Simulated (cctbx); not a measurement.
# Diagnosing a refinement

Cell a = 11.7310 Å, b = 2.9760 Å, c = 9.0780 Å, α = 90.00°, β = 119.98°, γ = 90.00°; space group C2/m (no. 12).

The data are simulated with cctbx, not measured: synchrotron X-rays, λ = 0.6889 Å, to d = 0.77 Å, 80 % of the full sphere, strongest reflection 20000 counts, noise from counting, a 2 % proportional error and a noise floor of 4 counts (s.d.); no absorption, and some extinction, which the refinements don't model.

An isotropic refinement with weights 1/σ² prints:

```text
Rint 0.020, 368 unique reflections to 0.77 A
cycle     R1     wR2    GooF  max shift (A)
   1  0.8077  0.9802  23.592   0.47271
   8  0.0919  0.1936   4.659   0.00047
final R1 0.0919 wR2 0.1936 GooF 4.659  parameters 17  data/parameter 21.6
atom        x        y        z      Ueq    occ   su(xyz)  su(Uiso or U11)
Cu1    0.16734  0.50000  0.33531   0.0430  1.000  0.00038  0.0009
Cu2    0.00000  0.00000  0.00000   0.0268  1.000  0.00000  0.0009
V1     0.16339  0.50000  0.82539   0.0399  1.000  0.00052  0.0010
Mg1    0.00000  0.00000  0.50000   0.0001  1.000  0.00000  0.0011
O1     0.97778  0.50000  0.62783   0.0418  1.000  0.00188  0.0037
O2     0.14130  0.00000  0.96601   0.0375  1.000  0.00177  0.0035
O3     0.81139  0.00000  0.30023   0.0364  1.000  0.00176  0.0034
difference map: max 1.73 min -2.03 rms 0.49
Q1    0.0000  0.5000  0.5000    2    1.75  1.31 A from O1
Q2    0.0000  0.0000  0.5000    2    1.66  0.00 A from Mg1
Q3    0.9970  0.5000  0.0342    4    1.59  1.52 A from Cu2
Q4    0.1735  0.5000  0.9417    4    1.53  1.00 A from V1
Q5    0.1535  0.0000  0.4678    4    1.48  1.93 A from O3
Q6    0.1567  0.3949  0.4151    8    1.35  0.85 A from Cu1
```

**Question.** Can this result stand? If not, what is the likely fault?

Mend it. The fault: start far from the minimum. Against the right model at the same level, R1 goes from 0.0277 to 0.0919 and GooF from 1.30 to 4.66, U of Mg1 shrinks from 0.0290 to the program's floor, U of Cu2 shrinks from 0.0433 to 0.0268 Å², U of O1 swells from 0.0278 to 0.0418 Å², U of O2 shrinks from 0.0543 to 0.0375 Å², the top difference peak, 1.8 e/Å³, lies 1.31 Å from O1 and a hole of -2.0 e/Å³ opens. Least squares finds the nearest minimum, not the best.

The compound is MgV2Cu3O6. The right model at the same level gives:

```text
Rint 0.020, 368 unique reflections to 0.77 A
cycle     R1     wR2    GooF  max shift (A)
   1  0.2282  0.4199  10.107   0.07596
   3  0.0277  0.0539   1.298   0.00001
final R1 0.0277 wR2 0.0539 GooF 1.298  parameters 17  data/parameter 21.6
atom        x        y        z      Ueq    occ   su(xyz)  su(Uiso or U11)
Cu1    0.16890  0.50000  0.33960   0.0329  1.000  0.00009  0.0002
Cu2    0.00000  0.00000  0.00000   0.0433  1.000  0.00000  0.0003
V1     0.16589  0.50000  0.83220   0.0288  1.000  0.00011  0.0002
Mg1    0.00000  0.00000  0.50000   0.0290  1.000  0.00000  0.0005
O1     0.97673  0.50000  0.62750   0.0278  1.000  0.00041  0.0007
O2     0.13821  0.00000  0.96334   0.0543  1.000  0.00058  0.0012
O3     0.81434  0.00000  0.30463   0.0336  1.000  0.00044  0.0008
difference map: max 0.62 min -0.72 rms 0.13
Q1    0.1725  0.0000  0.6235    4    0.63  0.59 A from O3
Q2    0.0346  0.0000  0.9775    4    0.52  0.54 A from Cu2
Q3    0.1718  0.3098  0.8347    8    0.45  0.57 A from V1
Q4    0.0000  0.2583  0.0000    4    0.45  0.77 A from Cu2
Q5    0.2090  0.0000  0.5198    4    0.43  1.36 A from Cu1
Q6    0.0300  0.0000  0.8940    4    0.38  1.10 A from O2
```

The model was made for the exercise: a known structure type with other elements put in, its volume estimated, not relaxed; displacement parameters are assumed.

What the underlying runs cost (cctbx, MgV2Cu3O6), all on 1 thread of Arm Neoverse V2, shared host:

| run | wall time |
| --- | --- |
| refinement | 0.45 s |
| refinement (altered settings) | 0.73 s |

[Middle refinement cycles are left out of these outputs.]

[Logs are printed without paths, hosts, clocks, repeated set-up lines and the standing remarks that a program may print on its own settings, such as how far it seeks lower states.]
